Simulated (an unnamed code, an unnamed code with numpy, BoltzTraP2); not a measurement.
**Strain and the band edges of RbSrBr3 (invented, perovskite type)**

Wanted: volume and shear deformation potentials of RbSrBr3 (invented, perovskite type), with elastic constants from the same runs. The cell was relaxed beforehand at this level; its volume lies 12.9 % under that of the starting entry.

Main program and level: unnamed code; DFT PBE, scalar-relativistic, plane waves, PAW.

This is a report of a sequence of runs, with most program output left out.

### Step 1. Set-up

It takes space group Pm-3m (No. 221, cubic). Conventional cell: a = 5.997 Å, b = 5.997 Å, c = 5.997 Å, α = 90.00°, β = 90.00°, γ = 90.00°. Nearest to Rb lie 12 Br at 4.24 Å. Sr has 6 Br at 3.00 Å nearest. Nearest to Br lie 2 Sr at 3.00 Å and 4 Rb at 4.24 Å. Farther neighbours and most contacts between anions are not listed.

Coordinates:

```cif
data_structure
_symmetry_space_group_name_H-M 'P 1'
_symmetry_Int_Tables_number 1
_cell_length_a 5.9974
_cell_length_b 5.9974
_cell_length_c 5.9974
_cell_angle_alpha 90.000
_cell_angle_beta 90.000
_cell_angle_gamma 90.000
_cell_volume 215.72
loop_
_atom_site_label
_atom_site_type_symbol
_atom_site_fract_x
_atom_site_fract_y
_atom_site_fract_z
_atom_site_occupancy
Rb1 Rb 0.00000 0.00000 0.00000 1
Sr2 Sr 0.50000 0.50000 0.50000 1
Br3 Br 0.50000 0.50000 0.00000 1
Br4 Br 0.50000 0.00000 0.50000 1
Br5 Br 0.00000 0.50000 0.50000 1
```

### Step 2. Tighter thresholds

The runs that follow take small differences, which need a base closer to rest than an ordinary relaxation gives.

input.yaml

```yaml
crystal:
  lattice:
    - [5.997385001, 0.0, 0.0]
    - [0.0, 5.997385001, 0.0]
    - [0.0, 0.0, 5.997385001]
  atoms:
    - { symbol: Rb, position: [0.0, 0.0, 0.0] }
    - { symbol: Sr, position: [0.5, 0.5, 0.5] }
    - { symbol: Br, position: [0.5, 0.5, 0.0] }
    - { symbol: Br, position: [0.5, 0.0, 0.5] }
    - { symbol: Br, position: [0.0, 0.5, 0.5] }
kpoints:
  mp_grid: { grid: [4, 4, 4] }
hamiltonian:
  xc: pbe
scf:
  occupations: { method: fixed }
output:
  forces: true
  stress: true
  eigenvalues: true
relax:
  adjacent_minimum: "off"
  f_tol: 0.001
  max_steps: 60
  cell: { stress_tol: 0.01 }
```

On the command line:

```sh
dft run input.yaml --threads 4 --pin off --max-ram 9216MiB --backend cpu --events-out ev --progress --plain --runs-dir out
```

Wall time 1.8 s (4 threads of Intel Xeon 6975P-C (Granite Rapids), shared host); peak memory 0.57 GiB; 5.9 s of CPU time.

Little changed from the start: no atom moved by 0.005 Å and no cell edge by 0.1 %.

This step gave:

| Quantity | Value |
| --- | --- |
| free energy | -15170.9230 eV |
| pressure | 0.002596 GPa |
| energy per atom | -3034.1846 eV |
| volume per atom | 43.14 Å³ |
| VBM k | -0.5, -0.5, -0.5 |
| CBM k | 0, 0, 0 |
| gap on the ground-state mesh | 3.877 eV |
| direct gap on the ground-state mesh | 4.119 eV |

### Step 3. Curvature at the band edges

The curvature is taken from levels at small steps around each extremum, in 13 directions and at two step lengths.

input.yaml, the sections that differ from step 2:

```yaml
scf:
  occupations: { method: gaussian, width: 0.01 }
  n_extra_bands: 11
output:
  eigenvalues: true
  eigenstates:
    kpoints:
      - [0.0, 0.0, 0.0]
      - [0.007636108, 0.0, 0.0]
      - [0.0, 0.007636108, 0.0]
      - [0.0, 0.0, 0.007636108]
      - [0.005399544, 0.005399544, 0.0]
      - [0.005399544, -0.005399544, 0.0]
      - [0.005399544, 0.0, 0.005399544]
      - [0.005399544, 0.0, -0.005399544]
      [... 151 more points cut here ...]
checkpoint:
  read: start.run
  write: ck
  compress: false
  write_wavefunctions: false
  write_every: 100000
# crystal, kpoints, hamiltonian: as in step 2
# relax: removed
```

It took 7.1 s on 4 threads; peak memory 0.82 GiB; 27 s of CPU time.

This step gave:

| Property | Result |
| --- | --- |
| gap | 3.877 eV |
| direct gap on the ground-state mesh | 4.120 eV |
| least direct gap at the extrema | 4.120 eV |

Principal masses from central differences at 0.008 and 0.03 1/Å; none where several bands meet, where no mass tensor could be fitted or where the gap at the point is too small for a parabola. Band extrema:

```csv
band,point,k1,k2,k3,valleys in the zone,degeneracy,E - E_VBM (eV),direct gap there (eV),m1 (m_e),m2 (m_e),m3 (m_e),DOS mass of one valley (m_e),conductivity mass (m_e),non-parabolicity (1/eV)
conduction,Γ,0,0,0,1,1,3.877,4.12,0.395,0.395,0.395,0.395,0.395,-
valence,R,-0.5,-0.5,-0.5,1,3,0,5.371,-,-,-,-,-,-
valence,Γ,0,0,0,1,3,-0.2422,4.12,-,-,-,-,-,-
```

The refined gap is 3.877 eV, within a few meV of the value on the ground-state mesh. The valence top is threefold here, which spin–orbit coupling would split.

### Step 4. Strained cell: uniform, +0.5 %

Uniform scaling of the cell gives the volume potentials and the stiffness against it.

The cell differs from the one that the last finished run ended in (a 5.997 → 6.027 Å, b 5.997 → 6.027 Å, c 5.997 → 6.027 Å).

input.yaml

```yaml
crystal:
  lattice:
    - [6.027371926, 0.0, 0.0]
    - [0.0, 6.027371926, 0.0]
    - [0.0, 0.0, 6.027371926]
  atoms:
    - { symbol: Rb, position: [0.0, 0.0, 0.0] }
    - { symbol: Sr, position: [0.5, 0.5, 0.5] }
    - { symbol: Br, position: [0.5, 0.5, 0.0] }
    - { symbol: Br, position: [0.5, 0.0, 0.5] }
    - { symbol: Br, position: [0.0, 0.5, 0.5] }
kpoints:
  mp_grid: { grid: [4, 4, 4] }
hamiltonian:
  xc: pbe
scf:
  occupations: { method: gaussian, width: 0.01 }
  n_extra_bands: 9
output:
  forces: true
  stress: true
  eigenvalues: true
  eigenstates: { kpoints: [[0.0, 0.0, 0.0], [0.5, 0.5, 0.5]] }
  write_potential: true
  volumetric_format: npy
```

Elapsed: 1.1 s, on 4 threads; peak memory 0.58 GiB.

From the run's Fermi level; bands 1 to 20 are filled. Levels at the listed points:

```csv
k1,k2,k3,band 18 (eV),band 19 (eV),band 20 (eV),band 21 (eV),band 22 (eV),band 23 (eV)
0,0,0,-2.17,-2.17,-2.17,1.926,3.309,3.309
0.5,0.5,0.5,-1.926,-1.926,-1.926,3.427,4.35,4.35
```

The pressure is -0.24 GPa.

The run ends at a pressure of -0.24 GPa.

### Step 5. Strained cell: uniform, -0.5 %

The same strain reversed: the difference of the two runs gives the linear term.

The cell differs from the one that the last finished run ended in (a 6.027 → 5.967 Å, b 6.027 → 5.967 Å, c 6.027 → 5.967 Å).

input.yaml, as its differences from that of step 4:

```diff
@@ -2,5 +2,5 @@
   lattice:
-    - [6.027371926, 0.0, 0.0]
-    - [0.0, 6.027371926, 0.0]
-    - [0.0, 0.0, 6.027371926]
+    - [5.967398076, 0.0, 0.0]
+    - [0.0, 5.967398076, 0.0]
+    - [0.0, 0.0, 5.967398076]
   atoms:
```

It took 1.1 s on 4 threads; peak memory 0.55 GiB; 3.4 s of CPU time.

From the run's Fermi level; bands 1 to 20 are filled. Levels at the listed points:

```csv
k1,k2,k3,band 18 (eV),band 19 (eV),band 20 (eV),band 21 (eV),band 22 (eV),band 23 (eV)
0,0,0,-2.191,-2.191,-2.191,1.951,3.279,3.279
0.5,0.5,0.5,-1.951,-1.951,-1.951,3.437,4.366,4.366
```

The pressure is 0.26 GPa.

The run ends at a pressure of 0.26 GPa.

### Step 6. Strained cell: along z, +0.5 %

A stretch along z lowers the symmetry: it can split degenerate edges and shift valleys on the z axis against those on x and y.

The cell differs from the one that the last finished run ended in (a 5.967 → 5.997 Å, b 5.967 → 5.997 Å, c 5.967 → 6.027 Å).

input.yaml, as its differences from that of step 5:

```diff
@@ -2,5 +2,5 @@
   lattice:
-    - [5.967398076, 0.0, 0.0]
-    - [0.0, 5.967398076, 0.0]
-    - [0.0, 0.0, 5.967398076]
+    - [5.997385001, 0.0, 0.0]
+    - [0.0, 5.997385001, 0.0]
+    - [0.0, 0.0, 6.027371926]
   atoms:
```

Elapsed: 1.4 s, on 4 threads; peak memory 0.6 GiB; 4.7 s of CPU time.

From the run's Fermi level; bands 1 to 20 are filled. Levels at the listed points:

```csv
k1,k2,k3,band 18 (eV),band 19 (eV),band 20 (eV),band 21 (eV),band 22 (eV),band 23 (eV)
0,0,0,-2.18,-2.178,-2.178,1.933,3.297,3.297
0.5,0.5,0.5,-1.938,-1.938,-1.933,3.429,4.353,4.353
```

At this level the gap is 3.87 eV on the k-mesh of the self-consistent run, which can miss the band edges.

### Step 7. Strained cell: along z, -0.5 %

The cell differs from the one that the last finished run ended in (c 6.027 → 5.967 Å).

input.yaml, as its differences from that of step 6:

```diff
@@ -4,3 +4,3 @@
     - [0.0, 5.997385001, 0.0]
-    - [0.0, 0.0, 6.027371926]
+    - [0.0, 0.0, 5.967398076]
   atoms:
```

The job ended after 1.4 s (4 threads; peak memory 0.6 GiB; 4.8 s of CPU time).

From the run's Fermi level; bands 1 to 20 are filled. Levels at the listed points:

```csv
k1,k2,k3,band 18 (eV),band 19 (eV),band 20 (eV),band 21 (eV),band 22 (eV),band 23 (eV)
0,0,0,-2.186,-2.186,-2.183,1.942,3.288,3.289
0.5,0.5,0.5,-1.947,-1.942,-1.942,3.433,4.357,4.361
```

The run ends at a pressure of 0.09 GPa.

### Step 8. Strained cell: shear along [111], +0.5 %

A shear along [111] gives the trigonal potential and C44.

The cell differs from the one that the last finished run ended in (c 5.967 → 5.998 Å, α 90.0 → 89.4°, β 90.0 → 89.4°, γ 90.0 → 89.4°).

input.yaml, as its differences from that of step 7:

```diff
@@ -2,5 +2,5 @@
   lattice:
-    - [5.997385001, 0.0, 0.0]
-    - [0.0, 5.997385001, 0.0]
-    - [0.0, 0.0, 5.967398076]
+    - [5.997385001, 0.029986925, 0.029986925]
+    - [0.029986925, 5.997385001, 0.029986925]
+    - [0.029986925, 0.029986925, 5.997385001]
   atoms:
```

Wall time 1.4 s (4 threads); peak memory 0.58 GiB.

From the run's Fermi level; bands 1 to 20 are filled. Levels at the listed points:

```csv
k1,k2,k3,band 18 (eV),band 19 (eV),band 20 (eV),band 21 (eV),band 22 (eV),band 23 (eV)
0,0,0,-2.203,-2.169,-2.169,1.937,3.284,3.284
0.5,0.5,0.5,-1.944,-1.937,-1.937,3.431,4.343,4.343
```

The run ends at a pressure of 0.00 GPa.

### Step 9. Strained cell: shear along [111], -0.5 %

The cell differs from the one that the last finished run ended in (α 89.4 → 90.6°, β 89.4 → 90.6°, γ 89.4 → 90.6°).

input.yaml, as its differences from that of step 8:

```diff
@@ -2,5 +2,5 @@
   lattice:
-    - [5.997385001, 0.029986925, 0.029986925]
-    - [0.029986925, 5.997385001, 0.029986925]
-    - [0.029986925, 0.029986925, 5.997385001]
+    - [5.997385001, -0.029986925, -0.029986925]
+    - [-0.029986925, 5.997385001, -0.029986925]
+    - [-0.029986925, -0.029986925, 5.997385001]
   atoms:
```

It took 1.2 s on 4 threads; peak memory 0.59 GiB.

From the run's Fermi level; bands 1 to 20 are filled. Levels at the listed points:

```csv
k1,k2,k3,band 18 (eV),band 19 (eV),band 20 (eV),band 21 (eV),band 22 (eV),band 23 (eV)
0,0,0,-2.191,-2.191,-2.162,1.935,3.277,3.299
0.5,0.5,0.5,-1.943,-1.943,-1.935,3.43,4.328,4.37
```

The run ends at a pressure of 0.00 GPa.

### Step 10. Deformation potentials

Levels of different cells share no zero. Differences between bands need none; single edges are taken against the potential at the nuclei and a deep semicore band.

This step: DFT PBE, scalar-relativistic, plane waves, PAW (unnamed code with numpy post-processing).

This step gave:

```yaml
bulk_modulus: 16.8 GPa
conduction_volume_potential: 2.338 eV, from the deepest semicore band
valence_volume_potential: 3.98 eV, from the deepest semicore band
c11: 39.7 GPa
c12: 5.4 GPa
c44: 4.1 GPa
effective_acoustic_potentials: 2.34 eV, electrons, as the scattering model takes them: the volume part, with a shear part where a uniaxial potential or b and d were obtained; below cubic symmetry the r.m.s. over the strain directions that were run, each counted once
volume_deformation_potential_of_the_gap: -1.642 eV, dE_gap/dlnV
pressure_coefficient_of_the_gap: 97.6 meV/GPa
```

Central differences at +-0.005; hydro per unit volume strain; trig: xy = yz = xz; mean over a degenerate set; potential at the nuclei: smooth potential under a Gaussian of 0.2 Å, mean over atoms; neither reference gives absolute potentials. Deformation, by row:

```csv
strain,band,point,kx (Å⁻¹),ky (Å⁻¹),kz (Å⁻¹),"dE/d(strain), from the electrostatic potential at the nuclei (eV)",the same from the deepest semicore band (eV),lowest branch less the mean (eV),highest branch less the mean (eV)
hydro,conduction,Γ,0,0,0,-0.678,2.338,-,-
hydro,valence,R,-0.524,-0.524,-0.524,0.964,3.98,0,0
zz,conduction,Γ,0,0,0,-0.677,2.341,-,-
zz,valence,R,-0.524,-0.524,-0.524,0.965,3.982,-0.319,0.637
trig,conduction,Γ,0,0,0,0.002,0.001,-,-
trig,valence,R,-0.524,-0.524,-0.524,0,0,-0.992,0.496
```

One per cent more volume, by uniform scaling, moves the gap of 3.88 eV by -16 meV.

### Step 11. Results

| Quantity | Value |
| --- | --- |
| bulk modulus | 16.8 GPa |
| conduction volume potential | 2.338 eV, from the deepest semicore band |
| valence volume potential | 3.98 eV, from the deepest semicore band |
| C11 | 39.7 GPa |
| C12 | 5.4 GPa |
| C44 | 4.1 GPa |
| effective acoustic potentials | 2.34 eV, electrons, as the scattering model takes them: the volume part, with a shear part where a uniaxial potential or b and d were obtained; below cubic symmetry the r.m.s. over the strain directions that were run, each counted once |
| volume deformation potential of the gap | -1.642 eV, dE_gap/dlnV |
| pressure coefficient of the gap | 97.6 meV/GPa |

The gap changes by -1.64 eV per unit of uniform volume strain, and by 98 meV per GPa of hydrostatic pressure. Uniform shrinking of the cell opens the gap. Differences between bands need no reference. Shifts of a single edge depend on the reference, and neither one used here is absolute. Spin–orbit coupling is left out, which can shift and split bands of the heavier elements. The structure was built on a prototype and is not known to exist; its stability against other structures was not tested. A zone-centre mode is imaginary: this structure is unstable and would distort.

[Launcher and loader lines and one remark on files are left out of these logs.]

[Logs are printed without paths, hosts, clocks, repeated set-up lines and the standing remarks that a program may print on its own settings, such as how far it seeks lower states.]

[Hosts, paths, dates, database ids (printed as entryN), source tags and the programs' standing remarks are cut or masked in the printed files.]
